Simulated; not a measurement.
# Lattice dynamics of SrHfO3 (model cell, started as cubic perovskite with Hf in the octahedra), part 2 of 2

How does SrHfO3 (model cell, started as cubic perovskite with Hf in the octahedra) vibrate, and is this structure a minimum?

DFT LDA, scalar-relativistic, plane waves, PAW; PAW set soft_1.

So far. Step 3 (Relaxing to small forces for the phonons): The forces vanish by symmetry and the pressure is -0.002 GPa, within the tolerances set. The cell now holds 13.47 Å³/atom. The relaxed cell has a = 4.069 Å (conventional setting).

The structure was built from a prototype and need not be the compound's stable phase.

### Step 4. Linear response at the zone centre

The zone centre comes first: it holds the modes that light can see, as far as symmetry allows. The response to a homogeneous field gives the Born charges and the dielectric tensor.

input.yaml reads:

```yaml
crystal:
  lattice:
    - [4.0685590772, 0.0, 0.0]
    - [0.0, 4.0685590772, 0.0]
    - [0.0, 0.0, 4.0685590772]
  atoms:
    - { symbol: Sr, position: [0.0, 0.0, 0.0] }
    - { symbol: Hf, position: [0.5, 0.5, 0.5] }
    - { symbol: O, position: [0.5, 0.5, 0.0] }
    - { symbol: O, position: [0.5, 0.0, 0.5] }
    - { symbol: O, position: [0.0, 0.5, 0.5] }
kpoints:
  mp_grid: { grid: [8, 8, 8] }
hamiltonian:
  xc: lda
  pseudopotentials: { kind: paw, paw: { folder: soft_1 }, xc_functional: pbe }
scf:
  occupations: { method: fixed }
output:
  eigenvalues: true
phonons:
  method: dfpt
  dielectric: true
  rigid_motions: translations
```

The run is started by

```console
$ dft run input.yaml --threads 8 --pin off --max-ram 16384MiB --backend cpu --events-out ev --progress --plain --runs-dir out
```

Numbers of over 12 decimals in the logs are rounded to 6 here.

What it wrote:

```text
[...]
Crystal: 5 atoms, lattice volume = 67.348 Å³
Basis set: ecut = 420 eV, 1357 PW (Γ), exchange–correlation on 60×60×60 points (8 copies of the dense FFT grid, shifted against one another)
Bands: 33, of which v1, the nominal top of the filled ones, is band 27 counted from 1 (26 counted from 0)
Symmetry: 48 space group operations
k-points: 170 of 512 (irreducible under 2 space group operations, time reversal used)
[...]
SCF iter   1: F=—  HF=-20598.539612 eV  |F-HF|=—  |Δ(HF+E_count)|=         —  Δρ=9.14e-2  dr2=4.71e0  ethr=3.10e-3  ⟨swp⟩=5.1  Hψ=21178  notcnv=0  defer=521
[...]
SCF iter  11: F=-20597.173356 eV  HF=-20597.173356 eV  |F-HF|=6.91e-11  |Δ(HF+E_count)|=  1.82e-11  Δρ=3.36e-7  dr2=6.11e-11  ethr=1.00e-12  ⟨swp⟩=16.3  Hψ=42198  notcnv=0
SCF 1 converged in 11 iterations: F = -20597.173356 eV  dr2 = 6.11e-11
[...]
DFPT response loops at Γ: preconditioner auto → none (the input reference at scf.mixing.eps_inf says where Resta's filter doesn't serve); β = 0.50; Broyden in place of MSR1
SCF converged after 11 iterations
Free energy (F): -20597.173356 eV
[...]
Internal energy: -20597.173356 eV  (E = F + TS)
E sigma→0 (E₀):  -20597.173356 eV
Fermi energy:    10.490430 eV
[...]
--- Band table (eV; the first three rows and the last of 170) ---
  k-point 0: bands = [... 23 lower, 9.4740, 10.3638, 10.3638, 10.3638, 14.1916, 14.1916, 14.1916, 15.2151, ... 2 higher]
  k-point 1: bands = [... 23 lower, 9.3530, 9.8270, 10.3093, 10.3093, 14.2625, 14.6000, 14.6000, 15.5561, ... 2 higher]
  k-point 2: bands = [... 23 lower, 8.9237, 9.0872, 10.2285, 10.2285, 14.4528, 15.5691, 15.5691, 16.1568, ... 2 higher]
  k-point 169: bands = [... 23 lower, 6.8691, 10.4904, 10.4904, 10.4904, 16.7801, 16.7801, 16.7801, 18.9291, ... 2 higher]
--- Phonons (Γ-DFPT): 4 representative perturbations + reference, on 170 of 512 k-points (Σ response iterations 14) ---
  k mesh reduced under 2 symmetry operations, with k and −k counted as one. Each operation leaves every solved perturbation unchanged. A smaller set is not considered because the run solves the response to a homogeneous field
  ASR residual: 3.189e-4 → 0.000e0 eV/Å²; symmetrization residual: 2.831e-5 eV/Å²
  ASR residual per site (eV/Å²): 2.08e-4 8.24e-5 3.19e-4 3.19e-4 3.19e-4
  Γ frequencies (cm⁻¹): -68.48 -68.48 -68.48 0.00 0.00 0.00 101.32 101.32 101.32 177.81 177.81 177.81 612.51 612.51 612.51
  ε∞ (high-frequency dielectric tensor):
        4.483514     0.000000     0.000000
        0.000000     4.483514     0.000000
        0.000000     0.000000     4.483514
  softest optical mode at Γ: -68.48 cm⁻¹; the repairs (sum rule, projections) moved no ω² at Γ by more than (3.56 cm⁻¹)²
  Born effective charges Z* (e; rows j = field, columns β = displacement):
    site 0:
         2.58584    0.00000    0.00000
        -0.00000    2.58584    0.00000
         0.00000    0.00000    2.58584
    site 1:
         5.80212    0.00000    0.00000
         0.00000    5.80212    0.00000
         0.00000    0.00000    5.80212
    site 2:
        -1.87347    0.00000    0.00000
        -0.00000   -1.87347    0.00000
         0.00000    0.00000   -4.64102
    site 3:
        -1.87347    0.00000    0.00000
        -0.00000   -4.64102    0.00000
         0.00000    0.00000   -1.87347
    site 4:
        -4.64102    0.00000    0.00000
        -0.00000   -1.87347    0.00000
         0.00000    0.00000   -1.87347
  Z* charge neutrality: 1.947e-5 e pre-enforcement
  k-mesh period / interband length: 32.5 Å / 1.57 Å = 20.80 at k = (0.0000, 0.0000, 0.0000), direct gap 3.828 eV — 14 or more, which is no proof of convergence
  optical modes at Γ without the LO–TO term, one row a degenerate level:
      ω (cm⁻¹)  modes    IR ((D/Å)²/amu)
        -68.48      3            42.8088
        101.32      3             0.0000
        177.81      3            31.2094
        612.51      3            67.8648
  optical modes at Γ + LO–TO along q̂ = [1.0000, 0.0000, 0.0000]:
      ω (cm⁻¹)  modes    IR ((D/Å)²/amu)
        -68.48      2            28.5392
        101.32      3             0.0000
        116.54      1             0.2676
        177.81      2            20.8063
        347.48      1             7.8106
        612.51      2            45.2432
        775.78      1            39.2161
  optical modes at Γ + LO–TO along q̂ = [0.0000, 1.0000, 0.0000]:
      ω (cm⁻¹)  modes    IR ((D/Å)²/amu)
        -68.48      2            28.5392
        101.32      3             0.0000
        116.54      1             0.2676
        177.81      2            20.8063
        347.48      1             7.8106
        612.51      2            45.2432
        775.78      1            39.2161
  optical modes at Γ + LO–TO along q̂ = [0.0000, 0.0000, 1.0000]:
      ω (cm⁻¹)  modes    IR ((D/Å)²/amu)
        -68.48      2            28.5392
        101.32      3             0.0000
        116.54      1             0.2676
        177.81      2            20.8063
        347.48      1             7.8106
        612.51      2            45.2432
        775.78      1            39.2161
```

The job ended after 42 s (8 threads of Arm Neoverse V2, shared host; peak memory 1.7 GiB; 5 min of CPU time).

Numbers from this step:

* sum-rule residual before enforcement: 3.19e-4 eV/Å²
* miss of the charge sum rule: 1.95e-5 e
* point group: m-3m
* highest optical mode at the zone centre (no LO-TO term): 612.5 cm⁻¹
* lowest optical zone-centre mode: -68.48 cm⁻¹
* mean high-frequency dielectric constant: 4.484
* largest Born charge (third of the trace): 5.802 e
* top of the zone-centre spectrum with the field: 775.8 cm⁻¹

Without the LO-TO term. Patterns of degenerate modes are one choice out of their space. Modes at Γ, with each element's share of the kinetic energy (negative means imaginary):

```csv
mode,frequency (cm⁻¹),symmetry,Sr %,Hf %,O %
1,-68.5,T1u,51,3,47
2,-68.5,T1u,51,3,47
3,-68.5,T1u,51,3,47
4,0.0,acoustic,28,57,15
5,0.0,acoustic,28,57,15
6,0.0,acoustic,28,57,15
7,101.3,T2u,0,0,100
8,101.3,T2u,0,0,100
9,101.3,T2u,0,0,100
10,177.8,T1u,21,38,40
11,177.8,T1u,21,38,40
12,177.8,T1u,21,38,40
13,612.5,T1u,0,2,98
14,612.5,T1u,0,2,98
15,612.5,T1u,0,2,98
```

Displacements in mode 2 (-68.5 cm⁻¹), the largest set to 1:
```
Sr1  0.01  0.65 -0.39
Hf2  0.00 -0.10  0.06
O3  -0.01 -1.00  0.25
O4  -0.01 -0.42  0.59
O5   0.00 -1.00  0.59
```

Displacements in mode 11 (177.8 cm⁻¹), the largest set to 1:
```
Sr1 -0.06 -0.45  0.27
Hf2  0.06  0.42 -0.25
O3  -0.14 -1.00  0.14
O4  -0.14 -0.23  0.60
O5  -0.03 -1.00  0.60
```

Optical modes at the zone centre, without and with the macroscopic field of the longitudinal modes; each column is sorted by frequency, so a row need not hold one and the same mode. Modes with and without the field, by row:

```csv
rank among optical modes,no field (cm⁻¹),"q along (1, 0, 0) (cm⁻¹)"
1,-68.5,-68.5
2,-68.5,-68.5
3,-68.5,101.3
4,101.3,101.3
5,101.3,101.3
6,101.3,116.5
7,177.8,177.8
8,177.8,177.8
9,177.8,347.5
10,612.5,612.5
11,612.5,612.5
12,612.5,775.8
```

Born charge (rows field, columns displacement) (e), principal values of the symmetric part by kind of site:

```csv
atom,atoms with these values,low,middle,high,mean
Sr1,1,2.59,2.59,2.59,2.59
Hf2,1,5.80,5.80,5.80,5.80
O3,3,-4.64,-1.87,-1.87,-2.80
```

In full for Sr1:

```
2.59 0.00 0.00
0.00 2.59 0.00
0.00 0.00 2.59
```

High-frequency dielectric tensor:

```
4.48 0.00 0.00
0.00 4.48 0.00
0.00 0.00 4.48
```

Transverse modes; imaginary modes are left out. Lines of the infrared spectrum (strongest = 100):

```csv
position (cm⁻¹),label,relative intensity
101,T2u,0.0
178,T1u,46
612,T1u,100
```

Before it was imposed, the acoustic sum rule was missed by 3.2e-4 eV/Å² and the charge sum rule by 1.9e-5 e. Small misses are needed for a sound result but don't prove that mesh and cutoff are converged. The lowest optical mode is imaginary, 68.5i cm⁻¹, so the energy falls along it.

### Step 5. The dispersion

Stability and thermal properties need the whole zone. Linear response on a 4×4×4 q mesh gives force constants as far as a supercell of that size would, and the tensors from the zone-centre run are typed in so that the long-range dipole term is interpolated apart.

input.yaml, the sections that differ from step 4:

```yaml
phonons:
  method: dfpt
  qmesh: [4, 4, 4]
  temperatures: { t_max: 1000, t_step: 50 }
  qpath:
    path:
      - [[0.0, 0.0, 0.0], [0.0, 0.5, 0.0], [0.5, 0.5, 0.0], [0.0, 0.0, 0.0], [0.5, 0.5, 0.5], [0.0, 0.5, 0.0]]
      - [[0.5, 0.5, 0.5], [0.5, 0.5, 0.0]]
    npoints: 10
  non_analytic_term:
    high_frequency_dielectric_tensor: [[4.4835, 0.0, 0.0], [0.0, 4.4835, 0.0], [0.0, 0.0, 4.4835]]
    born_effective_charges:
      - { species: Sr, tensor: [[2.5858, 0.0, 0.0], [0.0, 2.5858, 0.0], [0.0, 0.0, 2.5858]] }
      - { species: Hf, tensor: [[5.8021, 0.0, 0.0], [0.0, 5.8021, 0.0], [0.0, 0.0, 5.8021]] }
      - { species: O, tensor: [[-1.8735, 0.0, 0.0], [0.0, -1.8735, 0.0], [0.0, 0.0, -4.641]] }
      - { species: O, tensor: [[-1.8735, 0.0, 0.0], [0.0, -4.641, 0.0], [0.0, 0.0, -1.8735]] }
      - { species: O, tensor: [[-4.641, 0.0, 0.0], [0.0, -1.8735, 0.0], [0.0, 0.0, -1.8735]] }
    source: "zone-centre run at this cell"
# crystal, kpoints, hamiltonian, scf, output: as in step 4
```

What it wrote:

```text
[...]
Crystal: 5 atoms, lattice volume = 67.348 Å³
Basis set: ecut = 420 eV, 1357 PW (Γ), exchange–correlation on 60×60×60 points (8 copies of the dense FFT grid, shifted against one another)
Bands: 33, of which v1, the nominal top of the filled ones, is band 27 counted from 1 (26 counted from 0)
Symmetry: 48 space group operations
k-points: 35 of 512
[...]
SCF iter   1: F=—  HF=-20598.539665 eV  |F-HF|=—  |Δ(HF+E_count)|=         —  Δρ=9.14e-2  dr2=4.71e0  ethr=3.10e-3  ⟨swp⟩=5.1  Hψ=4337  notcnv=0  defer=106
[...]
SCF iter  12: F=-20597.173356 eV  HF=-20597.173356 eV  |F-HF|=1.46e-11  |Δ(HF+E_count)|=  1.46e-11  Δρ=1.05e-7  dr2=6.60e-12  ethr=1.00e-12  ⟨swp⟩=13.4  Hψ=8606  notcnv=0
SCF 1 converged in 12 iterations: F = -20597.173356 eV  dr2 = 6.60e-12
[...]
NSCF: frozen V_eff on 35 k-points
[...]
DFPT response loops at q = (0, 0, 0) (fractional): preconditioner auto → none (the input reference at scf.mixing.eps_inf says where Resta's filter doesn't serve); β = 0.50; Broyden in place of MSR1
[...]
SCF converged after 12 iterations
Free energy (F): -20597.173356 eV
[...]
Internal energy: -20597.173356 eV  (E = F + TS)
E sigma→0 (E₀):  -20597.173356 eV
Fermi energy:    10.490427 eV
[...]
--- Band table (eV; the first three rows and the last of 35) ---
  k-point 0: bands = [... 23 lower, 9.4740, 10.3638, 10.3638, 10.3638, 14.1916, 14.1916, 14.1916, 15.2151, ... 2 higher]
  k-point 1: bands = [... 23 lower, 9.3530, 9.8270, 10.3093, 10.3093, 14.2625, 14.6000, 14.6000, 15.5561, ... 2 higher]
  k-point 2: bands = [... 23 lower, 8.9237, 9.0872, 10.2285, 10.2285, 14.4528, 15.5691, 15.5691, 16.1568, ... 2 higher]
  k-point 34: bands = [... 23 lower, 6.8691, 10.4904, 10.4904, 10.4904, 16.7801, 16.7801, 16.7801, 18.9291, ... 2 higher]
--- Phonons (Γ-DFPT): 4 representative perturbations + reference (Σ response iterations 12) ---
  ASR residual: 6.197e-5 → 0.000e0 eV/Å²; symmetrization residual: 1.559e-6 eV/Å²
  ASR residual per site (eV/Å²): 1.02e-5 1.97e-5 6.20e-5 6.20e-5 6.20e-5
[...]
--- Phonons (arbitrary-q DFPT): 10 irreducible q on the 4×4×4 mesh ---
  q = [0.0000, 0.0000, 0.0000] (star 1, of the zone-centre solve; hermiticity 1.57e-7, symmetrization 2.28e-12): -68.48 -68.48 -68.48 0.00 0.00 0.00 101.32 101.32 101.32 177.81 177.81 177.81 612.51 612.51 612.51
  q = [0.0000, 0.0000, 0.2500] (star 6, 9 solved perturbations in 1560 linear systems a pass and spin channel, the states on 200 of 512 k-point pairs; hermiticity 9.07e-8, symmetrization 1.19e-12): -27.21 -27.21 47.68 47.68 117.25 136.48 144.83 144.83 150.02 199.18 199.18 360.96 609.04 609.04 803.26
[...]
q = [0.0000, 0.2500, -0.5000] (star 12, 15 solved perturbations on 200 of 512 k-point pairs; hermiticity 1.25e-7, symmetrization 1.38e-14): -101.74 37.57 55.42 57.44 97.24 136.43 174.02 197.09 240.01 258.07 287.04 381.69 601.97 659.50 844.62
[...]
sum rule: each row above includes the acoustic sum rule's correction from the zone centre's row sums; it moved no ω² by more than (1.03 cm⁻¹)²
  mesh force constants: q→R imaginary residual 1.23e-18; ASR residual 6.197e-5 → 0.000e0 eV/Å²; symmetrization residual 4.619e-14 eV/Å²
  interpolated dispersion: 63 rows × 15 modes
  density of states and harmonic sums: on the 16×16×16 q-mesh, interpolated from the force constants of a 4×4×4 supercell (with the dipole–dipole term of supplied tensors)
  largest difference from the sums on the solved wave vectors: F 8.15e-2 eV, S 1.10e-4 and C_V 2.80e-5 eV/K
  zero-point energy: 0.243923 eV/cell   skipped modes (ω ≤ 0): 328, of them read as no rigid motion or as one in doubt: 325 (1.923e0 modes/cell left out, lowest -186.91 cm⁻¹)   left out of the sums: 1.28e-1 of the cell's modes: C_V's classical limit lies that fraction below 3 k_B per atom; for a crystal, a wire or a layer, F and S can be off by more, and a phonons.interpolated_qmesh denser along its periods is the remedy for the sampling
```

Elapsed: 8.7 min, on 8 threads; peak memory 2.8 GiB.

Numbers from this step:

```yaml
sum_rule_residual_before_enforcement: 6.20e-5 eV/Å²
lowest_frequency_on_the_path: -186.9 cm⁻¹
highest_frequency_on_the_path_or_at_a_solved_wavevector: 892.5 cm⁻¹
lowest_mode_on_the_q_mesh_acoustic_modes_at_gamma_apart: -186.9 cm⁻¹
```

Frequencies (cm⁻¹) solved at each irreducible wavevector; negative means imaginary. Frequencies by wavevector, by row:

```csv
q in reciprocal lattice units,star,mode 1,mode 2,mode 3,mode 4,mode 13,mode 14,mode 15
0 0 0,1,-68.5,-68.5,-68.5,0,612.5,612.5,612.5
0 0 0.25,6,-27.2,-27.2,47.7,47.7,609,609,803.3
0 0 -0.5,3,47,47,60.4,60.4,605.3,605.3,824.9
0 0.25 0.25,12,-77.5,-7.3,37.7,84.3,605.6,652.1,824.3
0 0.25 -0.5,12,-101.7,37.6,55.4,57.4,602,659.5,844.6
0 -0.5 -0.5,3,-174.1,-33.6,-33.6,66,598.4,679.3,865
0.25 0.25 0.25,8,-93.6,-57,-57,64.1,648,648,842.9
0.25 0.25 -0.5,12,-123.7,-82.1,-53.3,59.3,643.9,661.4,861.2
0.25 -0.5 -0.5,6,-180.5,-108.2,-108.2,68.8,646.8,674.5,878.4
-0.5 -0.5 -0.5,1,-186.9,-186.9,-186.9,70.1,669.6,669.6,892.5
```

Interpolated from a 4×4×4 q mesh, with the LO-TO term (at Γ the limit along the path; where Γ stands inside the path, tables give the limit on arrival). Phonon branches along the path, in cm⁻¹:

```csv
point,branch 1,branch 2,branch 3,branch 4,branch 12,branch 13,branch 14,branch 15
Γ,-68,-68,0,0,348,612,612,776
halfway,-27,-27,48,48,361,609,609,803
X,47,47,60,60,373,605,605,825
halfway,-102,38,55,57,382,602,660,845
M,-174,-34,-34,66,390,598,679,865
halfway,-78,-7,38,84,372,606,652,824
Γ,-68,-68,0,0,348,612,612,776
halfway,-94,-57,-57,64,373,648,648,843
R,-187,-187,-187,70,368,670,670,892
halfway,-124,-82,-53,59,378,644,661,861
X,47,47,60,60,373,605,605,825
jump to R,-187,-187,-187,70,368,670,670,892
halfway,-180,-108,-108,69,380,647,674,878
M,-174,-34,-34,66,390,598,679,865
```

The phonon density of states has structure finer than the step of the table below, so its rows give means over 25 cm⁻¹, whole bins alone (the curve runs from -185 to 895 cm⁻¹). Peaks (cm⁻¹: height): -35.0: 0.0199, 65.0: 0.0841, 105.0: 0.0387, 155.0: 0.0346, 235.0: 0.0567, 375.0: 0.0595, 615.0: 0.0354.

Tetrahedra on a 16×16×16 mesh, mean over bins of 10 cm-1. Interpolated from a 4×4×4 q mesh. Phonon density of states against wavenumber; means over each step:

```csv
wavenumber (cm⁻¹),phonon density of states (1/cm⁻¹/cell)
-150,0.00898
-125,0.00847
-100,0.00823
-75,0.00931
-50,0.0169
-25,0.0146
0,0.00907
25,0.0130
50,0.0390
75,0.0488
100,0.0347
125,0.0256
150,0.0315
175,0.0261
200,0.0248
225,0.0377
250,0.0246
275,0.0148
300,0.0175
325,0.0123
350,0.0108
375,0.0339
400,0.00339
425,0
450,0
475,0
500,0
525,0
550,0
575,2.0e-5
600,0.0158
625,0.0259
650,0.0224
675,0.0159
700,5.0e-6
725,1.0e-5
750,1.2e-5
775,8.8e-4
800,0.00421
825,0.0112
850,0.0144
875,0.00855
```

The partial phonon density of states has structure finer than the step of the table below, so its rows give means over 25 cm⁻¹, whole bins alone (the curve runs from -195 to 928 cm⁻¹). Peaks (cm⁻¹: height): Hf 108.8: 0.0139, 165.3: 0.0171, 236.0: 0.0204, 377.3: 0.00329; O -60.9: 0.0112, 158.2: 0.0153, 236.0: 0.0222, 377.3: 0.0347, 610.5: 0.0293, 667.0: 0.0246, 857.8: 0.0143; Sr -32.6: 0.0131, 66.4: 0.0404.

Phonopy on the run's constants, 15x15x15 mesh, Gaussian sigma 8.0 cm-1. Interpolated from a 4×4×4 q mesh. Table of partial phonon density of states by wavenumber; means over each step; values in 1/cm⁻¹/cell:

```csv
wavenumber (cm⁻¹),Hf,O,Sr
-175,1.6e-5,0.00613,6.9e-6
-150,6.1e-5,0.00901,4.6e-5
-125,1.0e-4,0.00818,1.9e-4
-100,1.4e-4,0.00741,4.2e-4
-75,1.2e-4,0.00689,0.00268
-50,1.8e-4,0.00787,0.00931
-25,3.3e-4,0.00456,0.0105
0,1.6e-4,0.00117,0.00368
25,8.5e-4,0.00304,0.0104
50,0.00486,0.00692,0.0284
75,0.0104,0.0118,0.0268
100,0.0122,0.0112,0.00986
125,0.0123,0.0108,0.00412
150,0.0151,0.0136,0.00138
175,0.0137,0.0118,0.00156
200,0.0118,0.0112,0.00188
225,0.0166,0.0176,0.00215
250,0.00947,0.0144,0.00177
275,0.00255,0.0107,0.00148
300,0.00283,0.0127,0.00157
325,9.7e-4,0.0106,8.2e-4
350,7.3e-4,0.0113,4.2e-4
375,0.00256,0.0272,4.7e-4
400,3.5e-4,0.00528,6.2e-5
425,0,5.2e-6,0
450,0,0,0
475,0,0,0
500,0,0,0
525,0,0,0
550,0,0,0
575,8.8e-6,3.5e-4,0
600,3.6e-4,0.0157,2.2e-6
625,4.5e-4,0.0246,3.4e-6
650,1.9e-4,0.0220,0
675,5.2e-5,0.0157,0
700,2.8e-7,6.0e-4,0
725,0,0,0
750,7.2e-7,1.6e-5,0
775,5.0e-5,9.9e-4,8.8e-6
800,1.4e-4,0.00425,2.9e-5
825,1.7e-4,0.0106,4.5e-5
850,1.4e-4,0.0138,2.4e-5
875,5.5e-5,0.00850,2.9e-6
900,4.8e-6,0.00108,0
```

Symmetry leaves 10 wavevectors to solve. The lowest mode among them, the acoustic zeros apart, lies at q = (-0.5, -0.5, -0.5) and is imaginary, 186.9i cm⁻¹, so the energy falls along it.

### Step 6. Outcome

* space group after relaxation (within 0.01 Å): Pm-3m
* volume per atom: 13.5 Å³
* gap on the k-mesh: 3.70 eV
* highest optical mode at the zone centre (no LO-TO term): 613 cm⁻¹
* top of the zone-centre spectrum with the field: 776 cm⁻¹
* lowest optical zone-centre mode: -68.5 cm⁻¹
* mean high-frequency dielectric constant: 4.48
* largest Born charge (third of the trace): 5.80 e
* lowest mode on the q mesh (acoustic modes at Γ apart): -187 cm⁻¹
* highest frequency on the path or at a solved wavevector: 893 cm⁻¹
* imaginary modes on the 4×4×4 q mesh: yes

Modes are clearly imaginary (beyond 10i cm⁻¹) at 9 of the 10 irreducible wavevectors, most at q = (-0.5, -0.5, -0.5) (186.9i cm⁻¹), so this structure is not a minimum of the energy. Without the field, the optical modes at Γ span -68 to 613 cm⁻¹ (negative means imaginary). The highest mode in this list at Γ, 612.5 cm⁻¹, is mostly motion of O (98 % of the kinetic energy). With the macroscopic field of the longitudinal modes the top of the zone-centre spectrum lies at 776 cm⁻¹, against 613 cm⁻¹ without it. Among the real modes, the strongest infrared line is at 612 cm⁻¹. Spin-orbit coupling is left out, which can matter for the heavy elements here. The PAW files were made for PBE and serve the other functionals too. The starting cell was built on a prototype and not taken from a measurement, so the phase need not exist. These are harmonic frequencies at zero temperature: anharmonic shifts, linewidths and thermal expansion are left out.

[Logs are printed without paths, hosts, clocks, repeated set-up lines and the standing remarks that a program may print on its own settings, such as how far it seeks lower states.]

[Hosts, paths, dates, database ids (printed as entryN), source tags and the programs' standing remarks are cut or masked in the printed files.]
